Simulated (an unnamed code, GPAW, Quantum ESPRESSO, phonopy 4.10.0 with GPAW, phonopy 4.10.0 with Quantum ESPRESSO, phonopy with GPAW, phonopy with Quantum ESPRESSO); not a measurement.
# SiPb (Fm-3m): bases and programs for finite displacements

Wanted: supercells of SiPb (Fm-3m) of one size, with several sources of forces.

Calculated with Quantum ESPRESSO 7.5; DFT PBE, scalar-relativistic, plane waves, SSSP efficiency pseudopotentials (first level).

The structure was built from a prototype and need not be the compound's stable phase.

### 1. The starting structure

The structure is cubic, space group Fm-3m (No. 225). Conventional cell: a = 5.450 Å, b = 5.450 Å, c = 5.450 Å, α = 90.00°, β = 90.00°, γ = 90.00°. Pb has 6 Si at 2.73 Å nearest. Si has 6 Pb at 2.73 Å nearest. Farther neighbours are not listed.

### 2. A first look

A cheap run with smearing and empty bands tells whether the crystal has a gap, which sets the smearing width and the k meshes later on.

This step: DFT PBE, scalar-relativistic, plane waves, PAW; PAW set soft_1 (unnamed code).

input.yaml reads:

```yaml
crystal:
  lattice:
    - [0.0, 2.725, 2.725]
    - [2.725, 0.0, 2.725]
    - [2.725, 2.725, 0.0]
  atoms:
    - { symbol: Pb, position: [0.0, 0.0, 0.0] }
    - { symbol: Si, position: [0.5, 0.5, 0.5] }
kpoints:
  mp_grid: { grid: [6, 6, 6] }
hamiltonian:
  xc: pbe
  pseudopotentials: { kind: paw, paw: { folder: soft_1 } }
scf:
  occupations: { method: gaussian, width: 0.1 }
output:
  forces: true
  stress: true
  eigenvalues: true
```

Command:

```
$ dft run input.yaml --threads 4 --pin off --max-ram 17408MiB --backend cpu --events-out ev --progress --plain --runs-dir out
```

Numbers of over 12 decimals in the logs are rounded to 6 here.

The program printed:

```text
Engine: dft, x86_64-unknown-linux-gnu
Pseudopotentials: kind: paw
Pseudopotential: Pb, paw, valence charge 14, recommended cutoff 420 eV (normal), soft_1/Pb.paw
Pseudopotential: Si, paw, valence charge 4, recommended cutoff 420 eV (normal), soft_1/Si.paw
Functional definition: PBE
  parameter kappa = 0.804
  parameter beta = 0.066725
  exchange = pbe_x(kappa = kappa, mu = beta*pi^2/3)
  correlation = pbe_c(beta = beta)
Crystal: 2 atoms, lattice volume = 40.470 Å³
Basis set: ecut = 420 eV, 749 PW (Γ), exchange–correlation on 54×54×54 points (8 copies of the dense FFT grid, shifted against one another)
Bands: 13, of which v1, the nominal top of the filled ones, is band 9 counted from 1 (8 counted from 0)
Symmetry: 48 space group operations
Space group: Fm-3m (ITA 225), of the structure as read, at distance tolerance 3.4e-5 Å
k-points: 16 of 216
Non-local potential: Pb, projectors of the file, l = 0: 2, l = 1: 2, l = 2: 2, l = 3: 1
[...]
E_aug_tail   = 0.000034  (compensation charges beyond the density's cutoff)
  E_ewald      = -1445.302778
  E_smearing   = -0.005459  (= −TS)
  E_closure    = 0.000000  (closes the sum)
  Σ components = -12543.045220   (vs F -12543.045220, Δ=0.00e0)
--- Forces (eV/Å), atoms counted from 1 ---
  atom   1  Pb    -0.00000000     0.00000000     0.00000000
  atom   2  Si     0.00000000     0.00000000    -0.00000000
  max |Σ_I F_I| component: 4.60e-31 eV/Å
--- Stress (GPa, compression-positive) ---
       19.069276       0.000000      -0.000000
       -0.000000      19.069276      -0.000000
        0.000000       0.000000      19.069276
  P = ⅓ Tr σ = 19.0693 GPa (190.693 kbar)
--- Band table (eV; the first three rows and the last of 16) ---
  k-point 0: bands = [... 5 lower, -1.1245, 12.3779, 12.3779, 12.3779, 12.9850, 18.6082, 18.6082, 18.6082]
  k-point 1: bands = [... 5 lower, -0.6868, 9.2554, 12.4571, 12.4571, 14.8587, 17.2931, 17.4008, 17.4009]
  k-point 2: bands = [... 5 lower, 0.6260, 5.8204, 12.8204, 12.8204, 14.9044, 15.2361, 15.2361, 16.2683]
  k-point 15: bands = [... 5 lower, 3.5228, 5.7968, 6.7879, 8.2934, 12.9025, 16.9153, 18.1333, 20.5481]
[key lines of the parts left out:]
SCF converged after 7 iterations
Free energy (F): -12543.045220 eV
Fermi energy:    12.445803 eV
```

Wall time 0.5 s (4 threads of Intel Xeon Platinum 8488C (Sapphire Rapids), shared host); peak memory 0.33 GiB; 1.2 s of CPU time.

Worked out from the results:

```yaml
pressure: 19.07 GPa
volume_per_atom: 20.23 Å³
gap_on_the_k_mesh: 0 eV
```

No gap opens on this mesh, so smearing is kept; the start stands at 19 GPa.

### 3. Relaxing the cell, Quantum ESPRESSO PBE

A level has its own equilibrium cell, which is sought here; levels that aren't relaxed below take the first one's cell. Plane waves with SSSP efficiency potentials: the basis doesn't move with the atoms and converges with the cutoff.

This step: DFT PBE, scalar-relativistic, plane waves, SSSP efficiency pseudopotentials (Quantum ESPRESSO 7.5).

relax.py reads:

```python
import os
import numpy as np
from ase.io import read, write
from ase.calculators.espresso import Espresso, EspressoProfile
from ase.constraints import FixSymmetry
from ase.optimize import BFGS
from ase.filters import FrechetCellFilter

def calculator(label):
    return Espresso(profile=EspressoProfile(command='mpirun -n 4 pw.x -nk 4', pseudo_dir=os.path.abspath('pseudo')), directory=label,
                    pseudopotentials={'Pb': 'Pb.upf', 'Si': 'Si.upf'}, kpts=(14, 14, 14),
                    input_data=dict(ecutwfc=61.0, ecutrho=488.0, occupations='smearing', smearing='fd', degauss=0.00735, conv_thr=1e-10,
                                    mixing_beta=0.7, electron_maxstep=200, tprnfor=True, tstress=True))

atoms = read('POSCAR')
atoms.set_constraint(FixSymmetry(atoms, symprec=1e-3))
atoms.calc = calculator('relax')
opt = BFGS(FrechetCellFilter(atoms), trajectory='relax.traj')
if not opt.run(fmax=0.002, steps=80):
    raise RuntimeError('relaxation not converged')
print('cell', atoms.cell.cellpar().round(4), 'volume per atom', round(atoms.get_volume() / len(atoms), 4))
```

POSCAR reads:

```
Pb Si
 1.0000000000000000
     0.0000000000000000    2.7250000000000001    2.7250000000000001
     2.7250000000000001    0.0000000000000000    2.7250000000000001
     2.7250000000000001    2.7250000000000001    0.0000000000000000
 Pb  Si 
   1   1
Direct
  0.0000000000000000  0.0000000000000000 -0.0000000000000000
  0.5000000000000000  0.5000000000000000  0.4999999999999999
```

Command:

```
$ python relax.py
```

The program printed:

```text
[clock times left out]
Step          Energy          fmax
BFGS:    0   -11998.334985        2.410037
BFGS:    1   -11998.548031        1.716047
BFGS:    2   -11998.803981        0.347538
BFGS:    3   -11998.817747        0.066656
BFGS:    4   -11998.818399        0.003563
BFGS:    5   -11998.818407        0.000093
cell [ 4.1468  4.1468  4.1468 60.     60.     60.    ] volume per atom 25.2117
```

Relaxation path:

```csv
step,energy less that of the first step (eV),volume (Å³)
1,0.0000,40.47
2,-0.2130,42.61
3,-0.4690,48.42
4,-0.4828,50.02
5,-0.4834,50.40
6,-0.4834,50.42
```

```csv
"conventional cell, symmetrised",before,after,change
a (Å),5.450,5.864,+7.6 %
b (Å),5.450,5.864,+7.6 %
c (Å),5.450,5.864,+7.6 %
volume (Å³/atom),20.23,25.21,+24.6 %
```

Final coordinates:

```
CELL_PARAMETERS angstrom
0.00000 2.93225 2.93225
2.93225 0.00000 2.93225
2.93225 2.93225 0.00000
ATOMIC_POSITIONS crystal
Pb 0.00000 0.00000 0.00000
Si 0.50000 0.50000 0.50000
```

Worked out from the results:

```
volume per atom : 25.21 Å³
```

The cutoff is raised for this step, since the stress converges more slowly than the forces and a low one would shrink the cell.

### 4. Displaced cells, Quantum ESPRESSO PBE (own cell)

Moving one atom of a 2×2×2 supercell by 0.02 Å and reading all forces gives a row of force constants; symmetry keeps the number of cells small.

forces.py reads:

```python
import os
import numpy as np
from ase.io import read, write
from ase.calculators.espresso import Espresso, EspressoProfile
from glob import glob

def calculator(label):
    return Espresso(profile=EspressoProfile(command='mpirun -n 4 pw.x -nk 4', pseudo_dir=os.path.abspath('pseudo')), directory=label,
                    pseudopotentials={'Pb': 'Pb.upf', 'Si': 'Si.upf'}, kpts=(6, 6, 6),
                    input_data=dict(ecutwfc=45.0, ecutrho=360.0, occupations='smearing', smearing='fd', degauss=0.00735, conv_thr=1e-10,
                                    mixing_beta=0.7, electron_maxstep=200, tprnfor=True, tstress=False))

forces = []
for name in sorted(glob('POSCAR-*')):
    atoms = read(name, format='vasp')
    atoms.calc = calculator(name.replace('POSCAR', 'disp'))
    forces.append(atoms.get_forces())
    print(name, 'energy', round(atoms.get_potential_energy(), 6), 'eV  largest force', round(float(abs(forces[-1]).max()), 5), 'eV/A', flush=True)
np.save('forces.npy', np.array(forces))
```

POSCAR reads:

```
Pb Si
 1.0000000000000000
     0.0000000000000000    2.9322498999999955    2.9322498999999973
     2.9322498999999995    0.0000000000000000    2.9322498999999986
     2.9322498999999995    2.9322498999999973    0.0000000000000000
 Pb  Si 
   1   1
Direct
  0.0000000000000000  0.0000000000000000  0.0000000000000000
  0.5000000000000000  0.4999999999999999  0.5000000000000001
```

displace.py reads:

```python
import phonopy
from phonopy.interface.calculator import read_crystal_structure, write_supercells_with_displacements

cell, info = read_crystal_structure('POSCAR', interface_mode='vasp')
ph = phonopy.Phonopy(cell, supercell_matrix=[2, 2, 2], primitive_matrix='P')
ph.generate_displacements(distance=0.02)
write_supercells_with_displacements('vasp', ph.supercell, ph.supercells_with_displacements)
ph.save('phonopy_disp.yaml')
print(len(ph.supercells_with_displacements), 'displaced supercells of', len(ph.supercell), 'atoms')
```

Command:

```
$ python displace.py
$ python forces.py
```

The program printed:

```text
POSCAR-001 energy -95990.460446 eV  largest force 0.04913 eV/A
POSCAR-002 energy -95990.460585 eV  largest force 0.03924 eV/A
```

The largest force components lie between 0.039 and 0.049 eV/Å. The forces are taken at 45 Ry, well under the cutoff of the relaxation, so they carry a larger basis error.

### 5. From forces to phonons, Quantum ESPRESSO PBE (own cell)

Forces over shifts give the constants, symmetry fills in the rest, and the drift of the forces is removed so that the acoustic modes vanish at Γ. Only wavevectors that fit the supercell are exact.

phonons.py reads:

```python
import numpy as np
import phonopy

ph = phonopy.load('phonopy_disp.yaml', produce_fc=False, is_nac=False)
f = np.load('forces.npy')
ph.forces = f - f.mean(axis=1, keepdims=True)
ph.produce_force_constants()
ph.symmetrize_force_constants()
ph.run_mesh([2, 2, 2], is_gamma_center=True)
for q, w, x in zip(ph.mesh.qpoints, ph.mesh.weights, ph.mesh.frequencies):
    print('q', np.round(q, 4), 'weight', w, 'THz', np.round(x, 3))
ph.run_mesh([15, 15, 15], is_gamma_center=True)
ph.run_thermal_properties(temperatures=[100, 300], cutoff_frequency=0.05)
for t, F, S, C in zip(*ph.thermal_properties.thermal_properties):
    print(f'T {t:.0f} K  F {F:.3f} kJ/mol  S {S:.3f} J/K/mol  Cv {C:.3f} J/K/mol')
```

Command:

```
$ python phonons.py
```

The program printed:

```text
q [0. 0. 0.] weight 1 THz [-0.     0.     0.     5.249  5.249  5.249]
q [-0.5  0.   0. ] weight 4 THz [1.898 1.898 2.374 4.225 4.225 5.535]
q [-0.5 -0.5  0. ] weight 3 THz [0.304 0.304 1.07  5.447 5.447 5.671]
T 100 K  F 1.522 kJ/mol  S 46.641 J/K/mol  Cv 39.043 J/K/mol
T 300 K  F -13.453 kJ/mol  S 95.796 J/K/mol  Cv 48.010 J/K/mol
```

Numbers from this step:

| Item | Value |
| --- | --- |
| share of modes beyond 3i cm⁻¹ on the dense interpolated mesh | 0.0049 |
| lowest frequency on the path | -5.603 cm⁻¹ |
| highest optical zone-centre mode (no LO-TO term) | 175.1 cm⁻¹ |
| lowest optical zone-centre mode | 175.1 cm⁻¹ |
| lowest mode on the q mesh (acoustic ones at the zone centre apart) | 10.15 cm⁻¹ |

No LO-TO term; unit eigenvectors of the mass-weighted matrix. The modes at Γ (shares of kinetic energy by element, %):

```csv
mode,frequency (cm⁻¹),symmetry,Pb %,Si %
1,0.0,T1u,88,12
2,0.0,T1u,88,12
3,0.0,T1u,88,12
4,175.1,T1u,12,88
5,175.1,T1u,12,88
6,175.1,T1u,12,88
```

Displacements in mode 6 (175.1 cm⁻¹), the largest set to 1:
```
Pb1  0.00 -0.03 -0.14
Si2  0.00  0.19  1.00
```

Frequencies (cm⁻¹) at each irreducible wavevector; negative means imaginary. Frequencies by wavevector:

```csv
q (fractions),star,mode 1,mode 2,mode 3,mode 4,mode 5,mode 6
0 0 0,1,0,0,0,175.1,175.1,175.1
-0.5 0 0,4,63.3,63.3,79.17,140.9,140.9,184.6
-0.5 -0.5 0,3,10.15,10.15,35.68,181.7,181.7,189.2
```

Phonopy, no LO-TO term. The phonon branches at the labelled points (cm⁻¹):

```csv
point,branch 1,branch 2,branch 3,branch 4,branch 5,branch 6
Γ,0,0,0,175,175,175
halfway,-5,-5,68,167,175,175
X,10,10,36,182,182,189
halfway,22,29,34,178,181,188
U,30,40,52,167,180,184
jump to K,30,40,52,167,180,184
halfway,5,55,67,151,173,175
Γ,0,0,0,175,175,175
halfway,39,39,56,160,160,180
L,63,63,79,141,141,185
halfway,46,47,69,153,165,184
W,25,25,66,165,182,182
halfway,15,33,45,174,181,186
X,10,10,36,182,182,189
```

The phonon branches as a text plot (rows in cm⁻¹):

```
    185 |          *******                   ********************
    177 |***********  ***********************          ***  ****
    169 |  ******        *         **    **               ****
    161 |                 **      *        **        *****
    153 |                   *   **           **     ***
    145 |                    ***               ******
    136 |
    128 |
    120 |
    112 |
    104 |
     96 |
     88 |
     80 |                                       ****
     72 |      *            ****              **    ****
     63 |     * **        ** *****           *  *****   *****
     55 |    *    *         *   *           *  *    **
     47 |   *      *     ***     **        * **      **      *
     39 |           *** **        **      * *          *      * *
     31 |  *           ***         **    * *            **  ****
     23 |              *  ***       *   ***               ***  *
     15 | *           *      **      ** *                    ****
      7 |        *****         **    **                         *
     -2 |********                *******
         Γ           X  U|K            Γ         L        W     X
```

Phonopy on the run's constants, 17x17x17 mesh, Gaussian sigma 2.0 cm-1. Phonon density of states against wavenumber; read off at these points; values in 1/cm⁻¹/cell:

```csv
wavenumber (cm⁻¹),Pb,Si
-10.0,1.8e-4,2.8e-5
0.0,0.00190,2.9e-4
10.0,0.0217,0.00332
20.0,0.0298,0.00445
30.0,0.0362,0.00498
33.0,0.0442,0.00582
40.0,0.0367,0.00418
42.7,0.044,0.00463
50.0,0.0442,0.00344
52.4,0.0502,0.00354
60.0,0.0612,0.00210
67.6,0.0630,0.00126
70.0,0.0513,9.4e-4
80.0,0.00126,1.0e-5
90.0,0,0
100.0,0,0
110.0,0,0
120.0,0,0
130.0,0,0
140.0,3.4e-5,0.00318
150.0,0.00164,0.0384
160.0,0.00363,0.0483
170.0,0.00671,0.0573
180.0,0.0106,0.112
182.3,0.0097,0.120
190.0,4.8e-4,0.00447
200.0,0,0
```

The thermal lines of the log leave the imaginary modes out and are not taken as results.

The lowest mode on the 2×2×2 mesh, acoustic ones at Γ apart, lies at 10 cm⁻¹.

### 6. Displaced cells, GPAW PBE dzp

Atomic orbitals (dzp) on a grid make a smaller and less complete basis than plane waves.

This step: DFT PBE, scalar-relativistic, numerical atomic orbitals (dzp), GPAW PAW setups (GPAW 26.7.0).

forces.py reads:

```python
import os
import numpy as np
from ase.io import read, write
from gpaw import GPAW, FermiDirac
from glob import glob
from ase.parallel import parprint, world

def calculator(label):
    return GPAW(mode='lcao', basis='dzp', h=0.14, xc='PBE', kpts={'size': (5, 5, 5), 'gamma': True},
                occupations=FermiDirac(0.1), convergence={'density': 1e-7}, maxiter=200, txt=label + '.txt')

forces = []
for name in sorted(glob('POSCAR-*')):
    atoms = read(name, format='vasp')
    atoms.calc = calculator(name.replace('POSCAR', 'disp'))
    forces.append(atoms.get_forces())
    parprint(name, 'energy', round(atoms.get_potential_energy(), 6), 'eV  largest force', round(float(abs(forces[-1]).max()), 5), 'eV/A', flush=True)
if world.rank == 0:
    np.save('forces.npy', np.array(forces))
```

POSCAR is that of step 4.

displace.py is that of step 4.

Command:

```
$ python displace.py
$ mpirun -n 4 gpaw python forces.py
```

The program printed:

```text
POSCAR-001 energy -61.198466 eV  largest force 0.05301 eV/A
POSCAR-002 energy -61.19866 eV  largest force 0.04191 eV/A
```

Worked out from the results:

```
net force left over, by displaced cell : 7.50e-4, 6.00e-5 eV/Å
```

The largest force components lie between 0.042 and 0.053 eV/Å.

### 7. From forces to phonons, GPAW PBE dzp

phonons.py is that of step 5.

Command:

```
$ python phonons.py
```

The program printed:

```text
q [0. 0. 0.] weight 1 THz [-0.    -0.     0.     5.249  5.249  5.249]
q [-0.5  0.   0. ] weight 4 THz [1.966 1.966 2.46  4.4   4.4   5.622]
q [-0.5 -0.5  0. ] weight 3 THz [0.44  0.44  1.074 5.739 5.739 5.885]
T 100 K  F 1.737 kJ/mol  S 45.375 J/K/mol  Cv 38.581 J/K/mol
T 300 K  F -12.952 kJ/mol  S 94.316 J/K/mol  Cv 48.000 J/K/mol
```

Worked out from the results:

```yaml
share_of_modes_beyond_3i_cm_minus1_on_the_dense_interpolated_mesh: 0.0045
lowest_frequency_on_the_path: -4.980 cm⁻¹
lowest_mode_on_the_q_mesh_acoustic_ones_at_the_zone_centre_apart: 14.68 cm⁻¹
```

No LO-TO term; unit eigenvectors of the mass-weighted matrix. The modes at Γ (shares of kinetic energy by element, %):

```csv
mode,frequency (cm⁻¹),symmetry,Pb %,Si %
1,0.0,T1u,88,12
2,0.0,T1u,88,12
3,0.0,T1u,88,12
4,175.1,T1u,12,88
5,175.1,T1u,12,88
6,175.1,T1u,12,88
```

Frequencies (cm⁻¹) at each irreducible wavevector; negative means imaginary. Frequencies by wavevector:

```csv
q (fractions),star,mode 1,mode 2,mode 3,mode 4,mode 5,mode 6
0 0 0,1,0,0,0,175.1,175.1,175.1
-0.5 0 0,4,65.59,65.59,82.05,146.8,146.8,187.5
-0.5 -0.5 0,3,14.68,14.68,35.81,191.4,191.4,196.3
```

(Part 1 of 2 ends here.)

[Host names and launcher messages were left out of these logs when they were recorded.]

[Logs are printed without paths, hosts, clocks, repeated set-up lines and the standing remarks that a program may print on its own settings, such as how far it seeks lower states.]

[Hosts, paths, dates, database ids (printed as entryN), source tags and the programs' standing remarks are cut or masked in the printed files.]
